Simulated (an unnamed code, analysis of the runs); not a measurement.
# Scatterers in a linear Cu chain, part 4 of 5

Aim: how strongly do single defects scatter electrons in this chain?

unnamed code; DFT PBE, plane waves, PAW; relaxation of a chain's period (the session's first sound run).

So far, conductance of the junction (G₀): step 5 (transmission between the leads, 15 atoms, defect HH set …) 0.633.

### 8. The open system, 13 atoms, defect two Cu replaced by B, 3 periods apart

This step: DFT PBE, plane waves, PAW; transmission of a junction in a chain (unnamed code).

The transmission is computed for this geometry in the same way.

The input, input.yaml:

```yaml
crystal:
  lattice:
    - [7.5, 0.0, 0.0]
    - [0.0, 7.5, 0.0]
    - [0.0, 0.0, 28.2049504668]
  atoms:
    - { symbol: Cu, position: [0.5, 0.5, 0.0] }
    - { symbol: Cu, position: [0.5, 0.5, 0.081635834] }
    - { symbol: Cu, position: [0.5, 0.5, 0.163271668] }
    - { symbol: Cu, position: [0.5, 0.5, 0.244907502] }
    - { symbol: Cu, position: [0.5, 0.5, 0.3254971241] }
    - { symbol: B, position: [0.5, 0.5, 0.390795856] }
    - { symbol: Cu, position: [0.5, 0.5, 0.4569730764] }
    - { symbol: Cu, position: [0.5, 0.5, 0.5420022529] }
    - { symbol: B, position: [0.5, 0.5, 0.6081747514] }
    - { symbol: Cu, position: [0.5, 0.5, 0.673456664] }
    - { symbol: Cu, position: [0.5, 0.5, 0.755092498] }
    - { symbol: Cu, position: [0.5, 0.5, 0.836728332] }
    - { symbol: Cu, position: [0.5, 0.5, 0.918364166] }
kpoints:
  mp_grid: { grid: [1, 1, 5] }
scf:
  occupations: { method: fermi_dirac, width: 0.05 }
hamiltonian:
  xc: pbe
output:
  transmission:
    e_range: [-2, 2]
    de: 0.035
    kmesh: [1, 1]
    reduced_basis: true
    leads: [[12, 0]]
  dos: { projected: true, e_range: [-4, 3] }
  write_potential: true
  write_density: true
  volumetric_format: npy
```

The run is started by

```bash
> dft run input.yaml --threads 4 --pin off --max-ram 8192MiB --backend cpu --events-out ev --progress --plain --runs-dir out
```

Numbers of over 12 decimals in the logs are rounded to 6 here.

Output:

```text
[...]
Crystal: 13 atoms, lattice volume = 1586.528 Å³
Basis set: ecut = 420 eV, 31071 PW (Γ)
Bands: 129, of which v1, the nominal top of the filled ones, is band 108 counted from 1 (107 counted from 0)
Symmetry: 8 space group operations
[...]
k-points: 3 of 5 (time reversal used)
[...]
SCF iter   1: F=—  HF=-73162.527475 eV  |F-HF|=—  |Δ(HF+E_count)|=         —  Δρ=6.13e-3  dr2=2.51e0  ethr=1.77e-3  ⟨swp⟩=7.0  Hψ=1562  notcnv=0  defer=9
[...]
SCF iter  19: F=-73162.359107 eV  HF=-73162.359107 eV  |F-HF|=2.01e-7  |Δ(HF+E_count)|=  2.33e-10  Δρ=1.74e-6  dr2=4.39e-8  ethr=4.65e-11  ⟨swp⟩=12.0  Hψ=1378  notcnv=0
SCF 1 converged in 19 iterations: F = -73162.359107 eV  dr2 = 4.39e-8
[...]
transmission: 35 of 210 steps passed
transmission: 70 of 210 steps passed
[...]
transmission: 210 of 210 steps passed
[...]
SCF converged after 19 iterations
Free energy (F): -73162.359107 eV
[...]
Internal energy: -73162.278083 eV  (E = F + TS)
E sigma→0 (E₀):  -73162.318595 eV
Entropy (-TS):   -0.081024 eV (-6.233 meV/atom)
Fermi energy:    -2.932347 eV
[...]
--- Band table (eV) ---
  k-point 0: bands = [... 104 lower, -3.1642, -3.1135, -3.0867, -3.0867, -2.3572, -2.3572, -2.3159, -2.0428, ... 17 higher]
  k-point 1: bands = [... 104 lower, -3.1200, -3.0873, -3.0873, -3.0320, -2.4289, -2.3570, -2.3570, -2.0429, ... 17 higher]
  k-point 2: bands = [... 104 lower, -3.1189, -3.0882, -3.0882, -2.8452, -2.6355, -2.3565, -2.3565, -2.0432, ... 17 higher]
--- Transmission ---
  basis      : 497 plane waves across, 35 finite elements along
  points     : 1, standing for a mesh of 1 x 1
[...]
filled         : 14.5 meV under the level at which it is neutral
    channels       : 1.000000e0 a spin
[...]
junction   : crystal 0 to crystal 0, -0.45 to 25.45 Å
    transmission   : 9.517453e-1 a spin
[...]
conductance    : 1.3128e14 S/m² at 300 K (1.3252e14 on every other energy)
[...]
resistance     : 3.6104e-3 Ω µm² beyond half of each lead's own
```

Run time: 1.9 min. Hardware: 4 threads of Intel Xeon Platinum 8259CL at 2.50GHz (Skylake/Cascade Lake), shared host; peak memory 2.8 GiB; 5.4 min of CPU time.

Numbers from this step:

* energy at zero smearing: -73162.3186 eV
* transmission at the energy nearest the Fermi level, one spin: 0.9517
* step of the lead's Hamiltonian: 79.6 meV
* conductance of the junction: 0.9531 G₀

Table of transmission, one spin by energy, zero at the Fermi level:

```csv
energy (eV),"transmission, one spin"
-2.00,3.4e-6
-1.90,6.5e-5
-1.79,0.364
-1.69,0.0283
-1.58,0.0663
-1.48,0.320
-1.41,0.982
-1.37,0.841
-1.23,0.168
-1.12,0.0957
-1.02,0.860
-0.98,0.982
-0.92,0.895
-0.81,0.745
-0.70,0.649
-0.60,0.663
-0.49,0.738
-0.39,0.814
-0.28,0.862
-0.18,0.886
-0.07,0.922
-0.01,0.952
0.07,0.978
0.17,1.000
0.28,0.975
0.38,0.889
0.48,0.754
0.59,0.603
0.69,0.466
0.80,0.355
0.91,0.271
1.01,0.209
1.11,0.163
1.22,0.129
1.36,0.0966
1.47,0.0790
1.57,0.0653
1.68,0.0547
1.78,0.0462
1.89,0.0395
1.99,0.0340
```

Table of open channels of the lead, one spin by energy, zero at the Fermi level:

energy (eV), open channels of the lead, one spin and a bar from the least value:
```
   -2.000       1.00 
   -1.790       1.00 
   -1.615       3.00 ############
   -1.405       3.00 ############
   -1.195       3.00 ############
   -0.985       4.00 ##################
   -0.810       4.00 ##################
   -0.600       6.00 ##############################
   -0.390       4.00 ##################
   -0.215       4.00 ##################
   -0.005       1.00 
    0.205       1.00 
    0.415       1.00 
    0.590       1.00 
    0.800       1.00 
    1.010       1.00 
    1.185       1.00 
    1.395       1.00 
    1.605       1.00 
    1.815       1.00
```

Projected DOS an atom over height of the atomic layer and energy from the Fermi level. Layers: Cu Cu Cu Cu Cu B Cu Cu B Cu Cu Cu Cu (hydrogen named only where alone); broadened by a Gaussian of 0.15 eV, since few k-points sample the long cell.

Ten even steps from '0' (0.0 states/eV) to '9' (13.0 states/eV), each cell a mean:
```
0000000000000
0000010010000
0000030030000
0000040040000
0000010010000
0000000000000
3320000000023
4751000000157
7784000000487
6469000000964
2326000000623
2113000000311
2223000000222
0000001100000
0000405504000
0000807708000
0000304403000
0000202203000
0000402204000
0000202202000
0000000000000
0000000000000
```
Columns: height of the atomic layer (Å) from 0 to 25.9 (not evenly spaced); rows upwards: energy from the Fermi level (eV) from -3.98 to 1.47.

The conductance is 0.953 G₀, with 1 channel a spin open in the lead. The lead's Hamiltonian steps by 79.6 meV, which the program calls too much for a lead. The largest term of the program's error estimate is 7 %.

### 9. Landauer integrals, 13 atoms

This step: Landauer integrals over the computed T(E), interpolated linearly between its energies (analysis of the runs above).

This step gave:

| Quantity | Value |
| --- | --- |
| conductance at 300 K, interpolated from T(E) | 0.9530 G₀ |
| thermopower at 300 K | -2.965 μV/K |
| Lorenz number over L0 | 0.9965 |

T(E) held rigid; rough near sharp steps of T(E). Table of conductance at 300 K by shift of the leads' level:

shift of the leads' level (eV), conductance at 300 K (G₀) and a bar:
```
    -1.65      0.047 
    -1.55      0.133 ###
    -1.40      0.729 ######################
    -1.30      0.392 ###########
    -1.20      0.155 ###
    -1.10      0.174 ####
    -0.95      0.889 ###########################
    -0.85      0.804 ########################
    -0.75      0.688 ####################
    -0.65      0.655 ###################
    -0.50      0.734 ######################
    -0.40      0.805 ########################
    -0.30      0.854 ##########################
    -0.15      0.896 ###########################
    -0.05      0.933 ############################
     0.05      0.971 #############################
     0.15      0.994 ##############################
     0.30      0.954 #############################
     0.40      0.861 ##########################
     0.50      0.731 ######################
     0.65      0.524 ###############
     0.75      0.408 ###########
     0.85      0.315 ########
     0.95      0.244 ######
     1.10      0.170 ####
     1.20      0.136 ###
     1.30      0.110 ##
     1.40      0.090 #
     1.55      0.068 #
     1.65      0.057
```

T(E) held rigid; rough near sharp steps of T(E). Thermopower at 300 K against shift of the leads' level:

```csv
shift of the leads' level (eV),thermopower at 300 K (μV/K)
-1.65,-35.5
-1.55,-113
-1.40,-8.70
-1.30,71.5
-1.20,49.3
-1.10,-112
-0.95,-7.06
-0.85,11.3
-0.75,8.47
-0.65,-1.12
-0.50,-7.29
-0.40,-5.59
-0.30,-3.14
-0.15,-2.51
-0.05,-3.13
0.05,-2.49
0.15,-0.509
0.30,5.10
0.40,9.73
0.50,13.9
0.65,17.8
0.75,18.8
0.85,18.9
0.95,18.4
1.10,17.1
1.20,16.1
1.30,15.2
1.40,14.3
1.55,13.0
1.65,12.3
```

The two levels move by half the bias each and T(E) is held rigid. Current from the zero-bias T(E) against bias:

```csv
bias (V),current from the zero-bias T(E) (μA)
0.000,0
0.100,7.38
0.200,14.7
0.300,22.1
0.400,29.4
0.500,36.6
0.600,43.7
0.700,50.6
0.800,57.2
0.900,63.5
1.000,69.4
1.100,74.8
1.200,79.9
1.300,84.6
1.400,89.1
1.500,93.4
1.600,97.6
1.700,102
1.800,106
1.900,111
2.000,115
```

The thermopower is -2.96 μV/K. The Lorenz ratio is 1.00, where the Wiedemann-Franz law gives 1. Moving the level by up to 0.1 eV either way gives -3.1 to -1.7 μV/K.

### 10. Relaxation of the scattering region, 14 atoms, defect S placed at the side, bridge site

This step: DFT PBE, plane waves, PAW; relaxation of a junction in a chain, ends held (unnamed code).

System of this step: linear Cu chain, S placed at the side, bridge site. The cell holds 14 atoms: 13 Cu and 1 S. Its edges and angles: a = 7.500 Å, b = 7.500 Å, c = 29.933 Å, α = 90.0°, β = 90.0°, γ = 90.0°. Regions: held atoms, 7 atoms (7 Cu); free atoms, 7 atoms (6 Cu and 1 S). Vacuum lies along a and b. The structure's axis is c.

7 atoms at the defect are free to relax, while 7 stay where the perfect chain has them, so that the ends still repeat as a lead.

The input, input.yaml:

```yaml
crystal:
  lattice:
    - [7.5, 0.0, 0.0]
    - [0.0, 7.5, 0.0]
    - [0.0, 0.0, 29.9329504668]
  atoms:
    - { symbol: Cu, position: [0.5, 0.5, 0.0] }
    - { symbol: Cu, position: [0.5, 0.5, 0.076923077] }
    - { symbol: Cu, position: [0.5, 0.5, 0.153846154] }
    - { symbol: Cu, position: [0.5, 0.5, 0.230769231] }
    - { symbol: Cu, position: [0.5, 0.5, 0.307692308] }
    - { symbol: Cu, position: [0.5, 0.5, 0.384615385] }
    - { symbol: Cu, position: [0.5, 0.5, 0.461538462] }
    - { symbol: Cu, position: [0.5, 0.5, 0.538461538] }
    - { symbol: Cu, position: [0.5, 0.5, 0.615384615] }
    - { symbol: Cu, position: [0.5, 0.5, 0.692307692] }
    - { symbol: Cu, position: [0.5, 0.5, 0.769230769] }
    - { symbol: Cu, position: [0.5, 0.5, 0.846153846] }
    - { symbol: Cu, position: [0.5, 0.5, 0.923076923] }
    - { symbol: S, position: [0.5, 0.759158963, 0.502550122] }
kpoints:
  mp_grid: { grid: [1, 1, 3] }
scf:
  occupations: { method: fermi_dirac, width: 0.05 }
hamiltonian:
  xc: pbe
relax:
  constraints: [{ sites: [0, 1, 2, 3, 10, 11, 12] }]
  f_tol: 0.03
  max_steps: 40
```

Output:

```text
[...]
Crystal: 14 atoms, lattice volume = 1683.728 Å³
Basis set: ecut = 420 eV, 32909 PW (Γ), exchange–correlation on 108×108×432 points (8 copies of the dense FFT grid, shifted against one another)
Bands: 152, of which v1, the nominal top of the filled ones, is band 127 counted from 1 (126 counted from 0)
Symmetry: 2 space group operations
[...]
k-points: 2 of 3 (time reversal used)
[...]
SCF iter   1: F=—  HF=-87004.230657 eV  |F-HF|=—  |Δ(HF+E_count)|=         —  Δρ=2.98e-3  dr2=5.76e-1  ethr=1.77e-3  ⟨swp⟩=8.0  Hψ=1353  notcnv=0  defer=7
[...]
SCF iter   9: F=-87004.221243 eV  HF=-87004.221256 eV  |F-HF|=1.37e-5  |Δ(HF+E_count)|=   5.20e-6  Δρ=3.08e-5  dr2=1.63e-5  ethr=8.89e-9  ⟨swp⟩=3.0  Hψ=795  notcnv=0
SCF 1 converged in 9 iterations: F = -87004.221243 eV  dr2 = 1.63e-5
[...]
relax step   1: F+E_penalty+E_count = -87004.22124275 eV  Δ(F+E_penalty+E_count) = +0.000e0 eV  max|allowed force component| = 2.516e0 eV/Å  Δτ_max = 0.0000 Å  (9 SCF iters, dr2 threshold 2.25e-5 eV, accepted)
[...]
SCF iter   8: F=-87004.499144 eV  HF=-87004.499175 eV  |F-HF|=3.04e-5  |Δ(HF+E_count)|=   3.90e-5  Δρ=4.59e-5  dr2=3.66e-5  ethr=3.79e-8  ⟨swp⟩=3.0  Hψ=789  notcnv=0
SCF 2 converged in 8 iterations: F = -87004.499144 eV  dr2 = 3.66e-5
[...]
relax step   2: F+E_penalty+E_count = -87004.49914420 eV  Δ(F+E_penalty+E_count) = -2.779e-1 eV  max|allowed force component| = 1.497e0 eV/Å  Δτ_max = 0.1045 Å  (8 SCF iters, dr2 threshold 1.00e-4 eV, accepted)
SCF iter   1: F=—  HF=-87004.781178 eV  |F-HF|=—  |Δ(HF+E_count)|=         —  Δρ=5.64e-3  dr2=6.98e-1  ethr=2.86e-3  ⟨swp⟩=4.0  Hψ=643  notcnv=0  defer=30
[...]
SCF iter  10: F=-87004.699257 eV  HF=-87004.699272 eV  |F-HF|=1.54e-5  |Δ(HF+E_count)|=   4.28e-6  Δρ=3.85e-5  dr2=2.25e-5  ethr=3.95e-8  ⟨swp⟩=2.0  Hψ=825  notcnv=0
SCF 3 converged in 10 iterations: F = -87004.699257 eV  dr2 = 2.25e-5
relax step   3: F+E_penalty+E_count = -87004.69925668 eV  Δ(F+E_penalty+E_count) = -2.001e-1 eV  max|allowed force component| = 7.576e-1 eV/Å  Δτ_max = 0.1977 Å  (10 SCF iters, dr2 threshold 1.00e-4 eV, accepted)
[... from here on, the SCF cycles and remarks between the steps are left out ...]
relax step   4: F+E_penalty+E_count = -87004.90290512 eV  Δ(F+E_penalty+E_count) = -2.036e-1 eV  max|allowed force component| = 3.342e-1 eV/Å  Δτ_max = 0.1997 Å  (8 SCF iters, dr2 threshold 1.00e-4 eV, accepted)
relax step   5: F+E_penalty+E_count = -87005.10065714 eV  Δ(F+E_penalty+E_count) = -1.978e-1 eV  max|allowed force component| = 2.838e-1 eV/Å  Δτ_max = 0.1995 Å  (11 SCF iters, dr2 threshold 2.17e-5 eV, accepted)
relax step   6: F+E_penalty+E_count = -87005.19662355 eV  Δ(F+E_penalty+E_count) = -9.597e-2 eV  max|allowed force component| = 1.516e-1 eV/Å  Δτ_max = 0.2000 Å  (10 SCF iters, dr2 threshold 1.57e-5 eV, accepted)
relax step   7: F+E_penalty+E_count = -87005.25979778 eV  Δ(F+E_penalty+E_count) = -6.317e-2 eV  max|allowed force component| = 1.334e-1 eV/Å  Δτ_max = 0.2000 Å  (11 SCF iters, dr2 threshold 6.56e-6 eV, accepted)
relax step   8: F+E_penalty+E_count = -87005.30435139 eV  Δ(F+E_penalty+E_count) = -4.455e-2 eV  max|allowed force component| = 1.124e-1 eV/Å  Δτ_max = 0.1919 Å  (12 SCF iters, dr2 threshold 5.08e-6 eV, accepted)
relax step   9: F+E_penalty+E_count = -87005.32092970 eV  Δ(F+E_penalty+E_count) = -1.658e-2 eV  max|allowed force component| = 2.739e-2 eV/Å  Δτ_max = 0.2000 Å  (12 SCF iters, dr2 threshold 8.99e-6 eV, accepted)
relax step  10: F+E_penalty+E_count = -87005.32093138 eV  Δ(F+E_penalty+E_count) = -1.678e-6 eV  max|allowed force component| = 2.749e-2 eV/Å  Δτ_max = 0.0000 Å  (6 SCF iters, accepted)
relax step  11: F+E_penalty+E_count = -87005.32614661 eV  Δ(F+E_penalty+E_count) = -5.215e-3 eV  max|allowed force component| = 3.585e-2 eV/Å  Δτ_max = 0.1342 Å  (16 SCF iters, accepted)
relax step  12: F+E_penalty+E_count = -87005.33108732 eV  Δ(F+E_penalty+E_count) = -4.941e-3 eV  max|allowed force component| = 7.182e-2 eV/Å  Δτ_max = 0.1946 Å  (14 SCF iters, dr2 threshold 1.29e-6 eV, accepted)
relax step  13: F+E_penalty+E_count = -87005.33221510 eV  Δ(F+E_penalty+E_count) = -1.128e-3 eV  max|allowed force component| = 2.093e-2 eV/Å  Δτ_max = 0.1100 Å  (12 SCF iters, dr2 threshold 5.16e-6 eV, accepted)
[...]
SCF iter   5: F=-87005.332216 eV  HF=-87005.332216 eV  |F-HF|=7.58e-8  |Δ(HF+E_count)|=   1.46e-8  Δρ=2.34e-6  dr2=7.44e-8  ethr=3.95e-11  ⟨swp⟩=3.0  Hψ=884  notcnv=0
SCF 14 converged in 5 iterations: F = -87005.332216 eV  dr2 = 7.44e-8
relax step  14: F+E_penalty+E_count = -87005.33221620 eV  Δ(F+E_penalty+E_count) = -1.098e-6 eV  max|allowed force component| = 2.092e-2 eV/Å  Δτ_max = 0.0000 Å  (5 SCF iters, accepted)
SCF converged after 5 iterations
Free energy (F): -87005.332216 eV
[...]
Internal energy: -87005.187560 eV  (E = F + TS)
E sigma→0 (E₀):  -87005.259888 eV
Entropy (-TS):   -0.144656 eV (-10.333 meV/atom)
Fermi energy:    -3.049345 eV
[...]
--- Forces (eV/Å), atoms counted from 1 ---
  atom   1  Cu     0.00000000     0.03375048     0.00006782
  atom   2  Cu     0.00000000    -0.01566417    -0.03539795
  atom   3  Cu     0.00000000    -0.11459419     0.08177519
  atom   4  Cu     0.00000000     0.10449654     0.34126371
  atom   5  Cu     0.00000000     0.00954445    -0.01422798
  atom   6  Cu     0.00000000     0.00297136    -0.00213991
  atom   7  Cu     0.00000000     0.00696919     0.02091775
  atom   8  Cu     0.00000000    -0.00128157    -0.01399108
  atom   9  Cu     0.00000000     0.01863076    -0.01158359
  atom  10  Cu     0.00000000    -0.01181058     0.01718523
  atom  11  Cu     0.00000000     0.11312355    -0.33033643
  atom  12  Cu     0.00000000    -0.11455784    -0.08103793
  atom  13  Cu     0.00000000    -0.01593403     0.03516563
  atom  14  S      0.00000000    -0.01568221    -0.00766414
  max |Σ_I F_I| component: 3.83e-5 eV/Å
--- Relaxed structure (14 steps of the walk, 14 accepted, 0 SCFs on fresh bases) ---
  F+E_penalty+E_count = -87005.33221620 eV   max|allowed force component| = 2.092e-2 eV/Å
  atoms:
    - { symbol: Cu, position: [0.5, 0.5, 0.0] }
    - { symbol: Cu, position: [0.5, 0.5, 0.076923077] }
    - { symbol: Cu, position: [0.5, 0.5, 0.153846154] }
    - { symbol: Cu, position: [0.5, 0.5, 0.230769231] }
    - { symbol: Cu, position: [0.5, 0.361836, 0.301419] }
    - { symbol: Cu, position: [0.5, 0.509457, 0.369263] }
    - { symbol: Cu, position: [0.5, 0.411032, 0.443679] }
    - { symbol: Cu, position: [0.5, 0.410498, 0.556183] }
    - { symbol: Cu, position: [0.5, 0.508424, 0.630640] }
    - { symbol: Cu, position: [0.5, 0.362541, 0.698606] }
    - { symbol: Cu, position: [0.5, 0.5, 0.769230769] }
    - { symbol: Cu, position: [0.5, 0.5, 0.846153846] }
    - { symbol: Cu, position: [0.5, 0.5, 0.923077] }
    - { symbol: S, position: [0.5, 0.577301, 0.500002] }
```

Run time: 4.6 min. Hardware: 4 threads; peak memory 2.4 GiB; 12 min of CPU time.

This run has no spin polarisation although its electron count is odd.

Relaxation path:

```csv
step,energy less that of the first step (eV),largest force component (eV/Å)
1,0.0000,2.5157
2,-0.2779,1.4966
3,-0.4780,0.7576
4,-0.6817,0.3342
5,-0.8794,0.2838
6,-0.9754,0.1516
7,-1.0386,0.1334
8,-1.0831,0.1124
9,-1.0997,0.0274
10,-1.0997,0.0275
11,-1.1049,0.0359
12,-1.1098,0.0718
13,-1.1110,0.0209
14,-1.1110,0.0209
```

Forces are held to the 2 operations that the run works with; a distortion that breaks them can't arise in this run.

The atoms that moved most (Å):

```csv
atom,dx,dy,dz,length
S14,0.000,-1.364,-0.076,1.366
Cu5,0.000,-1.036,-0.188,1.053
Cu10,0.000,-1.031,0.189,1.048
Cu8,0.000,-0.671,0.530,0.856
Cu7,0.000,-0.667,-0.535,0.855
Cu6,0.000,0.071,-0.460,0.465
Cu9,0.000,0.063,0.457,0.461
```

Numbers from this step:

| Quantity | Value |
| --- | --- |
| energy at zero smearing | -87005.2599 eV |

The largest force component on a free atom ends at 0.021 eV/Å, under the limit of 0.03. S ends nearest to Cu at 2.10 Å and Cu at 2.10 Å. 6 atoms of the wire itself, hydrogen apart, moved by over 0.45 Å, up to 1.05 Å.

(Continued in part 5 of 5.)

[Logs are printed without paths, hosts, clocks, repeated set-up lines and the standing remarks that a program may print on its own settings, such as how far it seeks lower states.]

[Hosts, paths, dates, database ids (printed as entryN), source tags and the programs' standing remarks are cut or masked in the printed files.]
